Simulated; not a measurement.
**O on V(110): change of the work function**

Aim: the work function of V(110) at several coverages of O (top site), and the dipole that each adsorbate carries.

Program: an electronic-structure code. Level of theory: plane-wave DFT, PBE, built-in PAW, in the first sound run; inputs show where later runs differ. Results are calculated unless marked as measured.

Report form: the programs' logs are mostly left out.

### Step 1. The starting structure

The cell holds 4 atoms: 4 V. Its edges and angles: a = 2.615 Å, b = 2.615 Å, c = 24.406 Å, α = 90.0°, β = 90.0°, γ = 70.5°. Vacuum lies along c.

Structure file:

```cif
data_structure
_symmetry_space_group_name_H-M 'P 1'
_symmetry_Int_Tables_number 1
_cell_length_a 2.6154
_cell_length_b 2.6154
_cell_length_c 24.4064
_cell_angle_alpha 90.000
_cell_angle_beta 90.000
_cell_angle_gamma 70.529
_cell_volume 157.40
loop_
_atom_site_label
_atom_site_type_symbol
_atom_site_fract_x
_atom_site_fract_y
_atom_site_fract_z
_atom_site_occupancy
V1 V 0.00000 0.00000 0.36876 1
V2 V 0.50000 0.50000 0.45625 1
V3 V 0.00000 0.00000 0.54375 1
V4 V 0.50000 0.50000 0.63124 1
```

### Step 2. The clean slab

The bare slab comes first, as the zero from which every change is counted. The two lowest layers are held at bulk places and the upper ones relax. The dipole correction removes the false field that a one-sided slab makes across the periodic vacuum, so each face gets a flat vacuum level of its own.

Input file input.yaml:

```yaml
crystal:
  lattice:
    - [2.1354624792, -1.51, 0.0]
    - [2.1354624792, 1.51, 0.0]
    - [0.0, 0.0, 24.4063874376]
  atoms:
    - { symbol: V, position: [0.0, 0.0, 0.368755926] }
    - { symbol: V, position: [0.5, 0.5, 0.4562519753] }
    - { symbol: V, position: [0.0, 0.0, 0.5437480247] }
    - { symbol: V, position: [0.5, 0.5, 0.631244074] }
kpoints:
  mp_grid: { grid: [12, 12, 1] }
hamiltonian:
  xc: pbe
scf:
  occupations: { method: fermi_dirac, width: 0.1 }
  convergence: { dr2_threshold: 1.0e-08 }
efield:
  axis: 3
  dipole_correction: true
  ramp_position: 0.97
  ramp_width: 0.06
relax:
  f_tol: 0.02
  max_steps: 60
  constraints: [{ sites: [0, 1] }]
output:
  write_potential: true
  write_density: true
  volumetric_format: npy
```

Run with:

```bash
$ dft run input.yaml --threads 4 --pin off --max-ram 12288MiB --backend cpu --events-out ev --progress --plain --runs-dir out
```

Elapsed: 33 s, on 4 threads of Intel Xeon Platinum 8259CL at 2.50GHz (Skylake/Cascade Lake), shared host; peak memory 0.59 GiB.

This run has no spin polarisation, although V can carry a moment.

The steps of the relaxation:

```csv
step,energy less that of the first step (eV),largest force component (eV/Å)
1,0.0000,0.5561
2,-0.0492,0.2232
3,-0.0556,0.0296
4,-0.0557,0.0005
```

Forces are held to the 4 operations that the run works with; a distortion that breaks them can't arise in this run.

The atoms that moved most (Å):

```csv
atom,dx,dy,dz,length
V4,0.000,0.000,-0.203,0.203
V3,0.000,0.000,-0.041,0.041
```

The relaxed structure:

```cif
data_structure
_symmetry_space_group_name_H-M 'P 1'
_symmetry_Int_Tables_number 1
_cell_length_a 2.6154
_cell_length_b 2.6154
_cell_length_c 24.4064
_cell_angle_alpha 90.000
_cell_angle_beta 90.000
_cell_angle_gamma 70.529
_cell_volume 157.40
loop_
_atom_site_label
_atom_site_type_symbol
_atom_site_fract_x
_atom_site_fract_y
_atom_site_fract_z
_atom_site_occupancy
V1 V 0.00000 0.00000 0.36876 1
V2 V 0.50000 0.50000 0.45625 1
V3 V 0.00000 0.00000 0.54207 1
V4 V 0.50000 0.50000 0.62291 1
```

Numbers from this step:

- energy at zero smearing: -11647.6530 eV
- work function, upper face: 4.699 eV
- work function, lower face: 4.793 eV
- dipole along the normal: 0.003360 e·Å
- step between the vacuum levels: -0.09428 eV

Running mean over 2.135 Å of the planar mean; the ramp of the sawtooth is left out. Table of electron's electrostatic potential energy less the Fermi level by z:

z (Å), electron's electrostatic potential energy less the Fermi level (eV) and a bar from the least value:
```
      3.0       4.79 ##############################
      3.5       4.79 ##############################
      4.0       4.79 ##############################
      4.5       4.79 ##############################
      5.0       4.78 ##############################
      5.5       4.75 ##############################
      6.0       4.66 ##############################
      6.5       4.37 #############################
      7.0       3.50 ###########################
      7.5       0.95 ######################
      8.0      -3.01 #############
      8.5      -6.52 #####
      9.0      -7.87 ##
      9.5      -7.87 ##
     10.0      -7.76 ###
     10.5      -7.73 ###
     11.0      -7.74 ###
     11.5      -7.88 ##
     12.0      -8.01 ##
     12.5      -8.00 ##
     13.0      -7.90 ##
     13.5      -8.31 #
     14.0      -8.88 
     14.5      -8.92 
     15.0      -8.41 #
     15.5      -7.45 ###
     16.0      -4.63 #########
     16.5      -0.66 ##################
     17.0       2.67 #########################
     17.5       4.04 ############################
     18.0       4.48 #############################
     18.5       4.63 ##############################
     19.0       4.68 ##############################
     19.5       4.69 ##############################
     20.0       4.70 ##############################
     20.5       4.70 ##############################
     21.0       4.70 ##############################
```

The relaxation took 4 steps and lowered the energy by 0.056 eV; the largest force on the free atoms ends at 5.4e-4 eV/Å.

The work function of the upper face is 4.70 eV.

### Step 3. Adsorbate added, k-mesh 4×4×1, coverage 0.111 ML

System of this step: V36O (O/V(110)). The cell holds 37 atoms: 36 V and 1 O. Cell: a = 7.846 Å, b = 7.846 Å, c = 26.393 Å, α = 90.0°, β = 90.0°, γ = 70.5°. Vacuum lies along c.

The clean slab as it ended is repeated in the plane and the adsorbate is set on one face; the cell's size fixes the coverage, and the k-mesh shrinks with it to keep the sampling density about even. Adsorbate and upper layers relax, since the dipole depends on the height.

Input file input.yaml:

```yaml
crystal:
  lattice:
    - [6.4063874376, -4.53, 0.0]
    - [6.4063874376, 4.53, 0.0]
    - [0.0, 0.0, 26.3930936162]
  atoms:
    - { symbol: V, position: [0.0, 0.0, 0.3409982979] }
    - { symbol: V, position: [0.1666666667, 0.1666666667, 0.4219081946] }
    - { symbol: V, position: [0.0, 0.0, 0.501268491] }
    - { symbol: V, position: [0.1666666667, 0.1666666667, 0.5760254496] }
    - { symbol: V, position: [0.0, 0.3333333333, 0.3409982979] }
    - { symbol: V, position: [0.1666666667, 0.5, 0.4219081946] }
    - { symbol: V, position: [0.0, 0.3333333333, 0.501268491] }
    - { symbol: V, position: [0.1666666667, 0.5, 0.5760254496] }
[... 25 atom lines left out ...]
    - { symbol: V, position: [0.8333333333, 0.8333333333, 0.4219081946] }
    - { symbol: V, position: [0.6666666667, 0.6666666667, 0.501268491] }
    - { symbol: V, position: [0.8333333333, 0.8333333333, 0.5760254496] }
    - { symbol: O, position: [0.1666666667, 0.1666666667, 0.6590017021] }
kpoints:
  mp_grid: { grid: [4, 4, 1] }
hamiltonian:
  xc: pbe
scf:
  occupations: { method: fermi_dirac, width: 0.1 }
  convergence: { dr2_threshold: 1.0e-08 }
efield:
  axis: 3
  dipole_correction: true
  ramp_position: 0.97
  ramp_width: 0.06
relax:
  f_tol: 0.02
  max_steps: 60
  constraints:
    - { sites: [0, 1, 4, 5, 8, 9, 12, 13, 16, 17, 20, 21, 24, 25, 28, 29, 32, 33] }
output:
  bader: true
  write_potential: true
  write_density: true
  volumetric_format: npy
```

The job ended after 22 min (4 threads; peak memory 8.2 GiB; 87 min of CPU time).

Step by step:

```csv
step,energy less that of the first step (eV),largest force component (eV/Å)
1,0.0000,5.0172
2,-1.5116,4.7053
3,-1.8170,7.2430
4,-2.2444,0.7718
5,-2.2611,0.6713
6,-2.2884,0.0305
7,-2.2888,0.0061
```

The run keeps the 4 symmetry operations that it works with, so distortions that break them were not tested.

The atoms that moved most (Å):

```csv
atom,dx,dy,dz,length
O37,0.000,0.000,-0.336,0.336
V4,0.000,0.000,0.213,0.213
V16,0.058,-0.006,0.005,0.059
V8,0.058,0.006,0.005,0.059
V12,-0.058,-0.006,0.005,0.059
V28,-0.058,0.006,0.005,0.059
V36,-0.049,0.000,-0.001,0.049
V20,0.049,0.000,-0.001,0.049
```

The relaxed structure:

```xyz
37
Lattice="6.4064 -4.5300 0.0000 6.4064 4.5300 0.0000 0.0000 0.0000 26.3931" Properties=species:S:1:pos:R:3
V     0.0000    0.0000    9.0000
V     2.1355    0.0000   11.1355
V    -0.0062    0.0000   13.2519
V     2.1355    0.0000   15.4161
V     2.1355    1.5100    9.0000
V     4.2709    1.5100   11.1355
V     2.1355    1.5531   13.2264
V     4.3289    1.5159   15.2078
V     4.2709    3.0200    9.0000
V     6.4064    3.0200   11.1355
V     4.2748    3.0206   13.2283
V     6.3484    3.0141   15.2078
V     2.1355   -1.5100    9.0000
V     4.2709   -1.5100   11.1355
V     2.1355   -1.5531   13.2264
V     4.3289   -1.5159   15.2078
V     4.2709    0.0000    9.0000
V     6.4064    0.0000   11.1355
V     4.2771    0.0000   13.2519
V     6.4551    0.0000   15.2021
V     6.4064    1.5100    9.0000
V     8.5418    1.5100   11.1355
V     6.4025    1.5094   13.2283
V     8.5418    1.5087   15.1797
V     4.2709   -3.0200    9.0000
V     6.4064   -3.0200   11.1355
V     4.2748   -3.0206   13.2283
V     6.3484   -3.0141   15.2078
V     6.4064   -1.5100    9.0000
V     8.5418   -1.5100   11.1355
V     6.4025   -1.5094   13.2283
V     8.5418   -1.5087   15.1797
V     8.5418    0.0000    9.0000
V    10.6773    0.0000   11.1355
V     8.5418    0.0000   13.2056
V    10.6286    0.0000   15.2021
O     2.1355    0.0000   17.0574
```

Numbers from this step:

* energy at zero smearing: -105396.8733 eV
* work function, upper face: 5.024 eV
* work function, lower face: 4.784 eV
* dipole along the normal: -0.07703 e·Å
* step between the vacuum levels: 0.2402 eV

Running mean over 2.135 Å of the planar mean; the ramp of the sawtooth is left out. Electron's electrostatic potential energy less the Fermi level against z:

```csv
z (Å),electron's electrostatic potential energy less the Fermi level (eV)
3.5,4.78
4.0,4.78
4.5,4.78
5.0,4.77
5.5,4.74
6.0,4.65
6.5,4.36
7.0,3.50
7.5,0.948
8.0,-3.01
8.5,-6.54
9.0,-7.87
9.5,-7.87
10.0,-7.76
10.5,-7.73
11.0,-7.75
11.5,-7.88
12.0,-8.01
12.5,-8.00
13.0,-7.90
13.5,-8.26
14.0,-8.76
14.5,-8.80
15.0,-8.38
15.5,-7.54
16.0,-5.02
16.5,-1.24
17.0,2.19
17.5,3.71
18.0,4.41
18.5,4.85
19.0,4.99
19.5,5.02
20.0,5.02
20.5,5.02
21.0,5.02
21.5,5.02
22.0,5.02
22.5,5.02
23.0,5.02
```

The relaxation took 7 steps and lowered the energy by 2.3 eV; the largest force on the free atoms ends at 0.0061 eV/Å.

The covered face has 5.02 eV, +0.32 eV against the clean one; the bare back face has moved by -0.01 eV, a measure of how thin the slab is.

### Step 4. Adsorbate added, k-mesh 6×6×1, coverage 0.25 ML

System of this step: V16O (O/V(110)). The cell holds 17 atoms: 16 V and 1 O. Its edges and angles: a = 5.231 Å, b = 5.231 Å, c = 26.393 Å, α = 90.0°, β = 90.0°, γ = 70.5°. Vacuum lies along c.

Another coverage, to see how the dipoles act on each other as their distance changes.

Input file input.yaml:

```yaml
crystal:
  lattice:
    - [4.2709249584, -3.02, 0.0]
    - [4.2709249584, 3.02, 0.0]
    - [0.0, 0.0, 26.3930936162]
  atoms:
    - { symbol: V, position: [0.0, 0.0, 0.3409982979] }
    - { symbol: V, position: [0.25, 0.25, 0.4219081946] }
    - { symbol: V, position: [0.0, 0.0, 0.501268491] }
    - { symbol: V, position: [0.25, 0.25, 0.5760254496] }
    - { symbol: V, position: [0.0, 0.5, 0.3409982979] }
    - { symbol: V, position: [0.25, 0.75, 0.4219081946] }
    - { symbol: V, position: [0.0, 0.5, 0.501268491] }
    - { symbol: V, position: [0.25, 0.75, 0.5760254496] }
    - { symbol: V, position: [0.5, 0.0, 0.3409982979] }
    - { symbol: V, position: [0.75, 0.25, 0.4219081946] }
    - { symbol: V, position: [0.5, 0.0, 0.501268491] }
    - { symbol: V, position: [0.75, 0.25, 0.5760254496] }
    - { symbol: V, position: [0.5, 0.5, 0.3409982979] }
    - { symbol: V, position: [0.75, 0.75, 0.4219081946] }
    - { symbol: V, position: [0.5, 0.5, 0.501268491] }
    - { symbol: V, position: [0.75, 0.75, 0.5760254496] }
    - { symbol: O, position: [0.25, 0.25, 0.6590017021] }
kpoints:
  mp_grid: { grid: [6, 6, 1] }
hamiltonian:
  xc: pbe
scf:
  occupations: { method: fermi_dirac, width: 0.1 }
  convergence: { dr2_threshold: 1.0e-08 }
efield:
  axis: 3
  dipole_correction: true
  ramp_position: 0.97
  ramp_width: 0.06
relax:
  f_tol: 0.02
  max_steps: 60
  constraints: [{ sites: [0, 1, 4, 5, 8, 9, 12, 13] }]
output:
  bader: true
  dos: { projected: true, e_range: [-8, 4] }
  write_potential: true
  write_density: true
  volumetric_format: npy
  elf: true
```

Elapsed: 6.7 min, on 4 threads; peak memory 2.6 GiB; 26 min of CPU time.

Step by step:

```csv
step,energy less that of the first step (eV),largest force component (eV/Å)
1,0.0000,5.2382
2,-1.5384,4.7984
3,-1.9378,6.5464
4,-1.9980,1.0661
5,-2.3071,0.6033
6,-2.3211,0.0200
```

Forces are held to the 4 operations that the run works with; a distortion that breaks them can't arise in this run.

The atoms that moved most (Å):

```csv
atom,dx,dy,dz,length
O17,0.000,0.000,-0.335,0.335
V4,0.000,0.000,0.214,0.214
V11,0.000,-0.046,-0.010,0.047
V7,0.000,0.046,-0.010,0.047
V16,0.000,0.000,-0.047,0.047
V3,0.011,0.000,0.014,0.018
V15,-0.011,0.000,0.014,0.018
V12,0.000,0.000,-0.010,0.010
```

The relaxed structure:

```cif
data_structure
_symmetry_space_group_name_H-M 'P 1'
_symmetry_Int_Tables_number 1
_cell_length_a 5.2308
_cell_length_b 5.2308
_cell_length_c 26.3931
_cell_angle_alpha 90.000
_cell_angle_beta 90.000
_cell_angle_gamma 70.529
_cell_volume 680.85
loop_
_atom_site_label
_atom_site_type_symbol
_atom_site_fract_x
_atom_site_fract_y
_atom_site_fract_z
_atom_site_occupancy
V1 V 0.00000 0.00000 0.34100 1
V2 V 0.25000 0.25000 0.42191 1
V3 V 0.00133 0.00133 0.50180 1
V4 V 0.25000 0.25000 0.58414 1
V5 V 0.00000 0.50000 0.34100 1
V6 V 0.25000 0.75000 0.42191 1
V7 V 0.99234 0.50766 0.50088 1
V8 V 0.25000 0.75000 0.57565 1
V9 V 0.50000 0.00000 0.34100 1
V10 V 0.75000 0.25000 0.42191 1
V11 V 0.50766 0.99234 0.50088 1
V12 V 0.75000 0.25000 0.57565 1
V13 V 0.50000 0.50000 0.34100 1
V14 V 0.75000 0.75000 0.42191 1
V15 V 0.49867 0.49867 0.50180 1
V16 V 0.75000 0.75000 0.57423 1
O17 O 0.25000 0.25000 0.64632 1
```

Numbers from this step:

```
energy at zero smearing        : -47158.5738 eV
work function, upper face      : 5.614 eV
work function, lower face      : 4.780 eV
dipole along the normal        : -0.1190 e·Å
step between the vacuum levels : 0.8346 eV
```

The density of states has structure finer than the step of the table below, so its rows give means over 0.5 eV, whole bins alone (the curve runs from -8 to 1.32 eV). Peaks (eV: height): -3.70: 95.1, -3.55: 42.4, -1.17: 57.4, -0.87: 41.9, -0.78: 38.9, -0.69: 39.0, -0.30: 38.2.

Table of density of states by energy, zero at the Fermi level; means over each step:

```csv
energy (eV),density of states (states/eV a cell)
-6.5,0
-6.0,0.726
-5.5,1.03
-5.0,1.83
-4.5,2.75
-4.0,6.39
-3.5,14.2
-3.0,11.7
-2.5,19.0
-2.0,18.5
-1.5,11.9
-1.0,35.0
-0.5,33.2
0.0,28.8
0.5,14.9
1.0,16.7
```

Projected DOS per atom over height of the atomic layer and energy from the Fermi level. Layers: V4 V4 V4 V4 O from below.

Ten even steps from '0' (0.0 states/eV) to '9' (6.8 states/eV), each cell a mean:
```
21010
10010
21120
32230
32220
33320
11110
11110
12210
01110
00000
00019
00003
00000
00000
00000
00000
00000
00000
00000
00000
00000
```
Columns: height of the atomic layer (Å) from 9 to 17.1 (not evenly spaced); rows upwards: energy from the Fermi level (eV) from -7.96 to 1.25.

Valence density in the ca plane at fractional y = 0.250, with atoms of V and O within 0.2 Å of it. It is the smooth field of the valence electrons, not physical close to the nuclei.

Ten steps, logarithmic in the rise over the least value, from '0' (0 e/Å³) to '9' (14 e/Å³), each cell a mean:
```
12222222322222222223211000000000000000000000
12222235653222222356531000000000000000000000
11222258984222222589851000000000000000000000
11222269985222222589951000000000000000000000
11222247863222222478741000000000000000000000
12222224432222222244321000000000000000000000
12222222222222222222211100000000000000000000
12222222322222222223321221100000000000000000
12222236653222222246643454210000000000000000
11222258984222211369975677410000000000000000
11222269985222211379985787520000000000000000
11222247863222222257864566310000000000000000
12222224432222222234432333100000000000000000
12222222222222222222211111000000000000000000
```
Columns run along c (16.0 Å, from fractional 0.31 to 0.92 of the cell), rows up along a (5.2 Å). Atoms in or near the plane, at fractional coordinates: V at (0.42, 0.25), V at (0.58, 0.25), V at (0.42, 0.75), V at (0.58, 0.75), O at (0.65, 0.25).

ELF in the ca plane at fractional y = 0.250, with atoms of V and O within 0.2 Å of it. It is the smooth field of the valence electrons, not physical close to the nuclei.

Ten even steps from '0' (0.00) to '9' (0.87), each cell a mean:
```
33234422223542245322211110000000000000000000
43344225641343344246510000000000000000000000
54454248873244453378840000000000000000000000
64454258884244553488850000000000000000000000
54344237762343453267730000000000000000000000
43234322322443344223211000000000000000000000
32234532235542235532222222110000000000000000
33234422223543345432212566531000000000000000
43344224642343344225633889863100000000000000
54444248873255443168864879984100000000000000
64454258884255542278874858984100000000000000
53344237862344443147844889973100000000000000
43234322322443344323312688642000000000000000
32234542235542235543222343310000000000000000
```
Columns run along c (16.0 Å, from fractional 0.31 to 0.92 of the cell), rows up along a (5.2 Å). Atoms in or near the plane, at fractional coordinates: V at (0.42, 0.25), V at (0.58, 0.25), V at (0.42, 0.75), V at (0.58, 0.75), O at (0.65, 0.25).

Electrostatic potential energy in the ca plane at fractional y = 0.250, with atoms of V and O within 0.2 Å of it. With pseudopotentials it is smooth inside the atoms' cores, unlike the true potential.

Values in eV, 8 rows by 16 columns, each cell a mean:
```
  1   2  -7  -8   2   1  -6 -10   4   7   7   7   7   7   7   7
  3   2 -22 -23   2   2 -21 -25   1   6   7   7   7   7   7   7
  3   2 -20 -22   2   2 -19 -24   1   6   7   7   7   7   7   7
  1   2  -2  -3   2   1  -1  -4   4   7   8   7   7   7   7   7
  1   2  -7  -8   2   1  -2 -13   1   5   8   8   7   7   7   7
  3   2 -22 -23   2   3 -15 -26 -23 -13   8   8   7   7   7   7
  3   2 -20 -22   2   3 -13 -26 -17  -8   8   8   7   7   7   7
  1   2  -2  -3   2   1   0  -5   4   7   8   8   7   7   7   7
```
Columns run along c (16.0 Å, from fractional 0.31 to 0.92 of the cell; values clipped at the 3rd and 97th percentile), rows up along a (5.2 Å). Atoms in or near the plane, at fractional coordinates: V at (0.42, 0.25), V at (0.58, 0.25), V at (0.42, 0.75), V at (0.58, 0.75), O at (0.65, 0.25).

The relaxation took 6 steps and lowered the energy by 2.3 eV; the largest force on the free atoms ends at 0.020 eV/Å.

By hand: a sheet of dipoles makes a step −p/(ε₀A) in the electron's potential. With e/ε₀ = 180.95 V·Å, p = -0.1190 e·Å and A = 25.80 Å², that is −180.95 × (-0.1190) / 25.80 = +0.835 eV, and the two vacuum levels of the run differ by +0.835 eV.

The covered face has 5.61 eV, +0.92 eV against the clean one; the bare back face has moved by -0.01 eV, a measure of how thin the slab is.

(Part 1 of 2 ends here.)

[Logs are printed without paths, hosts, clocks, repeated set-up lines and the standing remarks that a program may print on its own settings, such as how far it seeks lower states.]

[Hosts, paths, dates, database ids (printed as entryN), source tags and the programs' standing remarks are cut or masked in the printed files.]

[Maps of the electrostatic potential energy from the program leave out the sawtooth potential of an applied field or a dipole correction, so their vacuum need not be flat; planar profiles and work functions include it.]

[The density of states shown here was stored with 400 of the rows of the run's finer table, so its peaks can read low, often by over a quarter, or be missed, and its means over a window can be off by a tenth or more.]
